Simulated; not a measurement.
# Relaxing wurtzite SiC, size series (144 atoms)

Wanted: the relaxed structure of wurtzite SiC, size series (144 atoms) and its electronic structure.

Method: Kohn-Sham DFT, PBE, PAW (set soft_2), plane waves.

## 1. Starting point

The cell holds 144 atoms: 72 Si and 72 C. Cell: a = 9.228 Å, b = 9.228 Å, c = 20.192 Å, α = 90.0°, β = 90.0°, γ = 120.0°. It derives from SiC (wurtzite), repeated 3×3×4. Wurtzite SiC (a = 3.076 Å, c = 5.048 Å), 3 x 3 x 4 conventional cells; ideal positions.

Before any run, some limits are plain. The Brillouin zone is sampled at Γ only, in a cell whose shortest periodic width is 8 Å.

## 2. Single point at the start

A single point comes first, to see the forces before anything moves.

The input, input.yaml:

```yaml
crystal:
  lattice:
    - [9.228, 0.0, 0.0]
    - [-4.614, 7.99168, 0.0]
    - [0.0, 0.0, 20.192]
  atoms:
    - { symbol: Si, position: [0.0, 0.0, 0.0] }
    - { symbol: C, position: [0.11111, 0.22222, 0.03125] }
    - { symbol: Si, position: [0.11111, 0.22222, 0.125] }
    - { symbol: C, position: [0.0, 0.0, 0.15625] }
    - { symbol: Si, position: [0.0, 0.0, 0.25] }
    - { symbol: C, position: [0.11111, 0.22222, 0.28125] }
    - { symbol: Si, position: [0.11111, 0.22222, 0.375] }
    - { symbol: C, position: [0.0, 0.0, 0.40625] }
    - { symbol: Si, position: [0.0, 0.0, 0.5] }
    - { symbol: C, position: [0.11111, 0.22222, 0.53125] }
    - { symbol: Si, position: [0.11111, 0.22222, 0.625] }
    - { symbol: C, position: [0.0, 0.0, 0.65625] }
    - { symbol: Si, position: [0.0, 0.0, 0.75] }
    - { symbol: C, position: [0.11111, 0.22222, 0.78125] }
    - { symbol: Si, position: [0.11111, 0.22222, 0.875] }
    - { symbol: C, position: [0.0, 0.0, 0.90625] }
    - { symbol: Si, position: [0.0, 0.33333, 0.0] }
    - { symbol: C, position: [0.11111, 0.55556, 0.03125] }
    - { symbol: Si, position: [0.11111, 0.55556, 0.125] }
    - { symbol: C, position: [0.0, 0.33333, 0.15625] }
    - { symbol: Si, position: [0.0, 0.33333, 0.25] }
    - { symbol: C, position: [0.11111, 0.55556, 0.28125] }
    - { symbol: Si, position: [0.11111, 0.55556, 0.375] }
    - { symbol: C, position: [0.0, 0.33333, 0.40625] }
    - { symbol: Si, position: [0.0, 0.33333, 0.5] }
    - { symbol: C, position: [0.11111, 0.55556, 0.53125] }
    - { symbol: Si, position: [0.11111, 0.55556, 0.625] }
    - { symbol: C, position: [0.0, 0.33333, 0.65625] }
    - { symbol: Si, position: [0.0, 0.33333, 0.75] }
    - { symbol: C, position: [0.11111, 0.55556, 0.78125] }
    - { symbol: Si, position: [0.11111, 0.55556, 0.875] }
    - { symbol: C, position: [0.0, 0.33333, 0.90625] }
    [... 106 atom lines left out ...]
    - { symbol: Si, position: [0.77778, 0.88889, 0.625] }
    - { symbol: C, position: [0.66667, 0.66667, 0.65625] }
    - { symbol: Si, position: [0.66667, 0.66667, 0.75] }
    - { symbol: C, position: [0.77778, 0.88889, 0.78125] }
    - { symbol: Si, position: [0.77778, 0.88889, 0.875] }
    - { symbol: C, position: [0.66667, 0.66667, 0.90625] }
kpoints:
  mp_grid: { grid: [1, 1, 1] }
hamiltonian:
  xc: pbe
scf:
  occupations: { method: gaussian, width: 0.025 }
output:
  forces: true
  stress: true
  populations: intrinsic
  dos:
    method: { smearing: { sigma: 0.08 } }
    de: 0.1
    projected: { site_lists: { C: [C], Si: [Si] } }
  eigenvalues: true
```

Launch:

```console
> dft run input.yaml --threads 4 --pin off --max-ram 8192MiB --backend cpu --events-out ev --progress --plain --runs-dir out
```

Numbers of over 12 decimals in the logs are rounded to 6 here.

Output:

```text
Warning: the atoms were moved onto the symmetric positions of the space group found under crystal.symmetry.tolerance 1.0e-5 (fractional; no operation is sought that the atoms, as they stand in a round, miss by more than twice it, and no atom is moved by as much as it), and the run uses the moved positions. [...]
Engine: dft, aarch64-unknown-linux-gnu
Pseudopotentials: kind: paw
Pseudopotential: Si, paw, valence charge 4, recommended cutoff 420 eV (normal), Si.paw
Pseudopotential: C, paw, valence charge 4, recommended cutoff 420 eV (normal), C.paw
[... 5 lines on functional and potentials left out ...]
Crystal: 144 atoms, lattice volume = 1489.104 Å³
Basis set: ecut = 420 eV, 29107 PW (Γ), exchange–correlation on 128×128×270 points (8 copies of the dense FFT grid, shifted against one another)
Bands: 432, of which v1, the nominal top of the filled ones, is band 288 counted from 1 (287 counted from 0)
Symmetry: 432 space group operations
Space group: P63mc (ITA 186), of the structure as read, at distance tolerance 1.1e-4 Å
k-points: 1
[... 5 lines on functional and potentials left out ...]
Initial density: superposition of atomic densities (neutral atoms: chi_scale 0, normalization atom), corrected by the library's trained network
Initial wavefunctions: pseudopotential atomic-orbital guess
Functional: x = pbe(κ = 0.804, μ = 0.219515), c = pbe(β = 0.066725)
SCF iter   1: F=—  HF=-63855.968385 eV  |F-HF|=—  |Δ(HF+E_count)|=         —  Δρ=6.00e-3  dr2=4.06e-1  ethr=1.77e-3  ⟨swp⟩=5.0  Hψ=1828  notcnv=0  defer=98
preconditioner: auto → Resta (q_TF=auto, 2.329 Å⁻¹)  ε∞=4.9  [insulator: Δε(μ)=2.224 eV  Ē_g=11.699 eV  σ=0.025 eV  W_gap=1.00  n_scr=332 (ndim 8)  ℏωp=23.1 eV  f_vac=0.000  D(μ)=0.00/eV (n_scr^D=0)  ε∞_Penn≈4.9]
SCF iter   2: F=—  HF=-63855.894337 eV  |F-HF|=—  |Δ(HF+E_count)|=   7.40e-2  Δρ=2.99e-3  dr2=8.71e-2  ethr=7.04e-5  ⟨swp⟩=3.0  Hψ=830  notcnv=0  defer=124
SCF iter   3: F=—  HF=-63855.886458 eV  |F-HF|=—  |Δ(HF+E_count)|=   7.88e-3  Δρ=5.35e-4  dr2=3.23e-3  ethr=1.51e-5  ⟨swp⟩=2.0  Hψ=581  notcnv=0  defer=124
SCF iter   4: F=—  HF=-63855.887446 eV  |F-HF|=—  |Δ(HF+E_count)|=   9.88e-4  Δρ=7.64e-5  dr2=7.89e-5  ethr=5.60e-7  ⟨swp⟩=2.0  Hψ=581  notcnv=0  defer=124
SCF iter   5: F=—  HF=-63855.888785 eV  |F-HF|=—  |Δ(HF+E_count)|=   1.34e-3  Δρ=1.05e-5  dr2=1.34e-6  ethr=1.37e-8  ⟨swp⟩=2.0  Hψ=546  notcnv=0  defer=124
SCF iter   6: F=-63855.888787 eV  HF=-63855.888787 eV  |F-HF|=4.70e-8  |Δ(HF+E_count)|=   1.50e-6  Δρ=1.73e-6  dr2=3.85e-8  ethr=1.74e-11  ⟨swp⟩=17.0  Hψ=2606  notcnv=0
SCF 1 converged in 6 iterations: F = -63855.888787 eV  dr2 = 3.85e-8
  greatest PAW one-centre occupation: 0.636 electrons in one spin orbital (limit 2), on the C atom at site 143 (counted from 0), in its partial waves of l = 0
SCF converged after 6 iterations
Free energy (F): -63855.888787 eV
Harris-Foulkes:  -63855.888787 eV  (|F-HF|=4.70e-8)
Internal energy: -63855.888787 eV  (E = F + TS)
E sigma→0 (E₀):  -63855.888787 eV
Fermi energy:    10.824528 eV
--- Per-component energies (eV) ---
  E_band       = 2127.211031
  E_kinetic    = 9851.546084
  E_local      = -7643.014137  (includes V_loc(G=0)·N_el)
  E_nonlocal   = 3713.632091
  E_hartree    = 2380.326289
  E_xc         = -7600.641519
  E_vxc        = -7881.228455  (∫ρ·V_xc dr)
  E_paw        = -44079.192160  (= ΣΔE_a)
  E_vpaw       = -674.373867  (= ΣTr[D̂ρ^β])
  E_aug_tail   = 0.000983  (compensation charges beyond the density's cutoff)
  E_ewald      = -20478.546418
  E_smearing   = -0.000000  (= −TS)
  E_closure    = 0.000000  (closes the sum)
  Σ components = -63855.888787   (vs F -63855.888787, Δ=0.00e0)
--- Forces (eV/Å), atoms counted from 1 ---
  atom   1  Si     0.00000000     0.00000000     0.19773473
  atom   2  C     -0.00000000    -0.00000000    -0.19773160
  atom   3  Si    -0.00000000     0.00000000     0.19773473
  atom   4  C      0.00000000    -0.00000000    -0.19773160
  atom   5  Si     0.00000000     0.00000000     0.19773473
  atom   6  C     -0.00000000    -0.00000000    -0.19773160
  atom   7  Si    -0.00000000     0.00000000     0.19773473
  atom   8  C      0.00000000    -0.00000000    -0.19773160
  atom   9  Si     0.00000000     0.00000000     0.19773473
  atom  10  C     -0.00000000    -0.00000000    -0.19773160
  atom  11  Si    -0.00000000     0.00000000     0.19773473
  atom  12  C      0.00000000    -0.00000000    -0.19773160
  atom  13  Si     0.00000000     0.00000000     0.19773473
  atom  14  C     -0.00000000    -0.00000000    -0.19773160
[...]
atom 143  Si    -0.00000000     0.00000000     0.19773473
  atom 144  C      0.00000000    -0.00000000    -0.19773160
  max |Σ_I F_I| component: 2.25e-4 eV/Å
--- Stress (GPa, compression-positive) ---
        5.760683       0.000000       0.000000
       -0.000000       5.760683       0.000000
       -0.000000       0.000000       1.123967
  P = ⅓ Tr σ = 4.2151 GPa (42.151 kbar)
--- Band table (eV) ---
  k-point 0: bands = ["-5.8862", "-5.5809", "-5.5809", "-4.6876", [... 416 levels ...], "17.8694", "17.9284", "17.9284", "17.9284", "17.9284", "17.9284", "17.9284", "17.9284", "17.9284", "17.9284", "17.9284", "17.9284"]
--- intrinsic populations: 144 sites ---
  site symbol       q [e]
     0     Si      2.9232
     1      C      5.0768
     2     Si      2.9232
[...]
143      C      5.0768
  spilling = -0.000000 (of n_electrons = 576.000000)
```

Run time: 21 s. Hardware: 4 threads of Arm Neoverse V2, shared host; peak memory 2 GiB; 80 s of CPU time.

In the SCF lines HF is the Harris–Foulkes energy and dr2 the Hartree energy of the density residual, in eV; the loop may stop once dr2 is under the threshold and the program's other checks hold. Hψ counts applications of the Hamiltonian.

The program notes that positions were snapped to a detected symmetry.

Read from the output:

```yaml
free_energy: -63855.8888 eV
free_energy_per_atom: -443.4437 eV/atom
scf_cycles: 6
pressure: 4.215 GPa
r_m_s_force_component: 0.1142 eV/Å
longest_force: 0.1977 eV/Å
fermi_energy: 10.82 eV
spacing_of_highest_filled_and_lowest_empty_level: 2.176 eV
```

The r.m.s. force component of 0.11 eV/Å and the pressure of 4.2 GPa set the starting point.

Length of the force by element:

```csv
element,coordination,atoms,mean length of the force (eV/Å),spread,least,most
C,all,72,0.198,0,0.198,0.198
Si,all,72,0.198,0,0.198,0.198
```

## 3. Relaxation

With the cell held, the atoms are moved downhill towards a nearby minimum.

input.yaml, the sections that differ from step 2:

```yaml
output:
  forces: true
relax:
  f_tol: 0.05
  max_steps: 200
# crystal, kpoints, hamiltonian, scf: as in step 2
```

Output:

```text
[...]
Crystal: 144 atoms, lattice volume = 1489.104 Å³
Basis set: ecut = 420 eV, 29107 PW (Γ), exchange–correlation on 128×128×270 points (8 copies of the dense FFT grid, shifted against one another)
Bands: 432, of which v1, the nominal top of the filled ones, is band 288 counted from 1 (287 counted from 0)
Symmetry: 432 space group operations
[...]
k-points: 1
[...]
SCF iter   1: F=—  HF=-63855.968365 eV  |F-HF|=—  |Δ(HF+E_count)|=         —  Δρ=6.00e-3  dr2=4.06e-1  ethr=1.77e-3  ⟨swp⟩=5.0  Hψ=1828  notcnv=0  defer=98
[...]
SCF iter   6: F=-63855.888787 eV  HF=-63855.888787 eV  |F-HF|=4.73e-8  |Δ(HF+E_count)|=   1.50e-6  Δρ=1.73e-6  dr2=3.88e-8  ethr=2.31e-10  ⟨swp⟩=1.0  Hψ=1018  notcnv=0
SCF 1 converged in 6 iterations: F = -63855.888787 eV  dr2 = 3.88e-8
[...]
relax step   1: F+E_penalty+E_count = -63855.88878659 eV  Δ(F+E_penalty+E_count) = +0.000e0 eV  max|allowed force component| = 1.977e-1 eV/Å  Δτ_max = 0.0000 Å  (6 SCF iters, dr2 threshold 6.25e-5 eV, accepted)
[...]
relax step   2: F+E_penalty+E_count = -63855.93411839 eV  Δ(F+E_penalty+E_count) = -4.533e-2 eV  max|allowed force component| = 1.284e-1 eV/Å  Δτ_max = 0.0019 Å  (6 SCF iters, accepted)
[...]
relax step   3: F+E_penalty+E_count = -63855.96784722 eV  Δ(F+E_penalty+E_count) = -3.373e-2 eV  max|allowed force component| = 2.517e-3 eV/Å  Δτ_max = 0.0036 Å  (6 SCF iters, accepted)
SCF converged after 6 iterations
Free energy (F): -63855.967847 eV
[...]
Internal energy: -63855.967847 eV  (E = F + TS)
E sigma→0 (E₀):  -63855.967847 eV
Fermi energy:    10.833391 eV
[...]
--- Forces (eV/Å), atoms counted from 1 ---
  atom   1  Si    -0.00000000     0.00000000     0.00251715
  atom   2  C     -0.00000000    -0.00000000    -0.00251764
  atom   3  Si     0.00000000     0.00000000     0.00251715
  atom   4  C      0.00000000    -0.00000000    -0.00251764
  atom   5  Si     0.00000000     0.00000000     0.00251715
  atom   6  C     -0.00000000    -0.00000000    -0.00251764
  atom   7  Si    -0.00000000     0.00000000     0.00251715
  atom   8  C      0.00000000    -0.00000000    -0.00251764
  atom   9  Si    -0.00000000     0.00000000     0.00251715
  atom  10  C     -0.00000000    -0.00000000    -0.00251764
  atom  11  Si     0.00000000     0.00000000     0.00251715
  atom  12  C      0.00000000    -0.00000000    -0.00251764
  atom  13  Si    -0.00000000     0.00000000     0.00251715
  atom  14  C     -0.00000000    -0.00000000    -0.00251764
[...]
atom 143  Si    -0.00000000     0.00000000     0.00251715
  atom 144  C      0.00000000    -0.00000000    -0.00251764
  max |Σ_I F_I| component: 3.54e-5 eV/Å
--- Relaxed structure (3 steps of the walk, 3 accepted, 0 SCFs on fresh bases) ---
  F+E_penalty+E_count = -63855.96784722 eV   max|allowed force component| = 2.517e-3 eV/Å
  atoms:
    - { symbol: Si, position: [-3.7745013578194225e-17, -1.8997270618381296e-17, 0.000273693] }
    - { symbol: C, position: [0.111111, 0.222222, 0.030976] }
    - { symbol: Si, position: [0.111111, 0.222222, 0.125274] }
    - { symbol: C, position: [-3.775780927415959e-17, -1.9022862010312034e-17, 0.155976] }
[...]
- { symbol: C, position: [0.666667, 0.666667, 0.905976] }
```

Elapsed: 30 s, on 4 threads; peak memory 1.9 GiB; 1.9 min of CPU time.

Relaxation path:

```csv
step,energy less that of the first step (eV),largest force component (eV/Å)
1,0.0000,0.1977
2,-0.0453,0.1284
3,-0.0791,0.0025
```

Forces are held to the 432 operations that the run works with; a distortion that breaks them can't arise in this run.

The relaxation changed the energy by -0.549 meV/atom, and atoms moved by 0.005 Å r.m.s., 0.005 Å at most.

## 4. Local order after relaxation

Bonds before and after, by the cutoffs listed below:

```csv
pair,bonds before,bonds after,mean before (Å),mean after (Å),spread before (Å),spread after (Å)
C-Si,288,288,1.887,1.887,0.004,0.010
```

Density 3.22 g/cm³, 10.34 Å³ an atom.

Pair distribution functions g(r), in bins of 0.2 Å:

```csv
r (Å),total,C-C,C-Si,Si-Si
1.80,3.51,0.00,7.00,0.00
2.00,1.11,0.00,2.22,0.00
2.20,0.00,0.00,0.00,0.00
2.40,0.00,0.00,0.00,0.00
2.60,0.00,0.00,0.00,0.00
2.80,0.00,0.00,0.00,0.00
3.00,5.20,10.45,0.00,10.45
3.20,0.42,0.00,0.84,0.00
3.40,0.00,0.00,0.00,0.00
3.60,2.82,0.00,5.65,0.00
3.80,0.00,0.00,0.00,0.00
4.00,0.00,0.00,0.00,0.00
4.20,0.00,0.00,0.00,0.00
4.40,2.58,2.58,2.58,2.58
4.60,0.00,0.00,0.00,0.00
4.80,1.65,0.00,3.29,0.00
5.00,0.33,0.65,0.00,0.65
5.20,0.00,0.00,0.00,0.00
5.40,2.61,5.20,0.00,5.20
5.60,1.15,0.00,2.30,0.00
5.80,0.00,0.00,0.00,0.00
6.00,1.76,2.81,0.70,2.81
6.20,1.29,1.29,1.29,1.29
6.40,1.78,0.00,3.57,0.00
6.60,0.28,0.00,0.56,0.00
6.80,1.04,2.09,0.00,2.09
7.00,0.60,0.00,1.20,0.00
7.20,0.24,0.00,0.49,0.00
```

Bonds by pair of elements; cutoffs follow the first minimum of g(r), held within bounds set by covalent radii, and pairs that aren't listed don't count as bonded:

```csv
pair A-B,cutoff (Å),bonds,mean length (Å),spread (Å),shortest (Å),B about A,A about B
C-Si,2.28,288,1.89,0.01,1.88,4,4
```

How many atoms have how many bonded neighbours:

```csv
element,mean,4
C,4,72
Si,4,72
```

Bond angles, per cent of each kind in bins of 5°:

```csv
angle (°),Si-C-Si,C-Si-C
105–110,100.0,100.0
```

Bond angles (no mean is given where the spread exceeds 20°):

```csv
angle,count,mean (°),spread (°)
Si-C-Si,432,110,0.2
C-Si-C,432,110,0.2
```

Rings of the network by King's shortest-path rule, up to 12 atoms, one path for each pair of neighbours; H, halogens, alkali and alkaline-earth atoms are left out, and the last column divides by all other atoms, bonded or not:

```csv
ring size (atoms),rings,per network atom
6,273,1.90
```

By these cutoffs all C atoms have 4 and all Si atoms have 4 bonded neighbours. The Si-C-Si angle averages 110° with a spread of 0.2°. All rings counted have 6 atoms.

(Part 1 of 2 ends here.)

[Logs are printed without paths, hosts, clocks, repeated set-up lines and the standing remarks that a program may print on its own settings, such as how far it seeks lower states.]

[Hosts, paths, dates, database ids (printed as entryN), source tags and the programs' standing remarks are cut or masked in the printed files.]
